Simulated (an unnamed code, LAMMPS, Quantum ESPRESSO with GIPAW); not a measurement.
# From local structure to NMR parameters in P4Si3Ca2Na4O20

The model is a phosphosilicate glass of 33 atoms, P4Si3Ca2Na4O20, relaxed by DFT.

```
atom       surroundings          further  mean bond (Å)  bridge angle (°)
 O14   non-bridging P-O        near 1 Ca          1.502                 -
 O15    bridging P-O-Si                -          1.610               167
 O16  non-bridging Si-O  near 2 Ca, 1 Na          1.614                 -
 O17   non-bridging P-O        near 2 Na          1.509                 -
 O18     bridging P-O-P        near 1 Ca          1.635               127
 O19   non-bridging P-O  near 1 Ca, 1 Na          1.533                 -
 O20   non-bridging P-O  near 1 Ca, 1 Na          1.506                 -
 O21    bridging P-O-Si                -          1.644               128
 O22  non-bridging Si-O  near 1 Ca, 1 Na          1.589                 -
 O23     bridging P-O-P        near 1 Na          1.652               128
 O24   bridging Si-O-Si                -          1.659               135
 O25    bridging P-O-Si        near 1 Na          1.637               135
 O26  non-bridging Si-O        near 2 Na          1.568                 -
 O27   non-bridging P-O  near 1 Ca, 1 Na          1.526                 -
 O28   non-bridging P-O  near 1 Ca, 2 Na          1.507                 -
 O29   bridging Si-O-Si        near 1 Na          1.681               124
 O30   non-bridging P-O        near 3 Na          1.530                 -
 O31  non-bridging Si-O  near 1 Ca, 1 Na          1.594                 -
 O32    bridging P-O-Si        near 1 Na          1.655               132
 O33   non-bridging P-O  near 1 Ca, 1 Na          1.506                 -
```

Estimate the calculated NMR parameters of the sites listed (PBE; shieldings by GIPAW, field gradients by a separate PAW run).

σ_iso holds no macroscopic shape term. C_Q is for 17O.

```
atom  σ_iso (ppm)  span (ppm)  C_Q (MHz)   η_Q
 O14        122.1       135.3      -5.49  0.12
 O15        167.2        91.6      -8.68  0.10
 O16        135.9        94.8      -3.60  0.16
 O17        171.9        84.7      -5.35  0.16
 O18        109.9       100.4      -8.17  0.70
 O19        125.2       122.1      -5.41  0.22
 O20        127.5       106.5      -5.50  0.23
 O21        143.5        99.7      -7.30  0.50
 O22        160.3       119.2      -3.28  0.46
 O23        113.1       106.2      -8.30  0.60
 O24        197.7        73.7      -6.22  0.30
 O25        143.3       105.8      -7.11  0.34
 O26        211.2        70.1      -2.98  0.80
 O27        112.1        58.9      -5.07  0.23
 O28        147.3        86.0      -5.49  0.05
 O29        188.9        62.3      -5.60  0.63
 O30        159.1        89.8      -5.45  0.14
 O31        118.1       149.1      -3.23  0.10
 O32        156.0        91.5      -7.45  0.45
 O33        145.4        73.7      -5.56  0.23
```

Non-bridging oxygens have smaller couplings than bridging ones (mean P_Q 4.8 against 7.6 MHz), as their bonds to the modifiers are more ionic. A cell this small, quenched at 20 K/ps, samples local units but gives no reliable shares of them. In tests on four oxide crystals this set-up gave field gradients 4 to 9 % above those of a second PAW code at oxygen, and 6 % below at Al in corundum. Semilocal functionals place the empty d states of Ca too low, which deshields neighbouring O and F too much. The k mesh (2×2×2, shifted) is coarse and was not converged for this cell. The reference line of 17O has a scatter of 5.0 ppm.

Measured cost of this study's runs, whether or not they are used above (PBE, Na4Ca2Si3P4O20, 33 atoms, k-mesh 2×2×2), on shared hosts:

| program | run | cutoff | hardware | wall time |
| --- | --- | --- | --- | --- |
| unnamed code | SCF and fields at the nuclei | 420 eV | 4 threads of Intel Xeon 6975P-C (Granite Rapids) | 7.8 s |

Each time is that of one step. Some steps read the files of earlier runs, which need not all be listed here.

[Logs are printed without paths, hosts, clocks, repeated set-up lines and the standing remarks that a program may print on its own settings, such as how far it seeks lower states.]

[Hosts, paths, dates, database ids (printed as entryN), source tags and the programs' standing remarks are cut or masked in the printed files.]

[Where a shifted k mesh is named, it is that of the shielding runs; field gradients and relaxations by the unnamed code can have run on the unshifted mesh.]

[This study's Quantum ESPRESSO runs used a patched development version (8.0dev).]
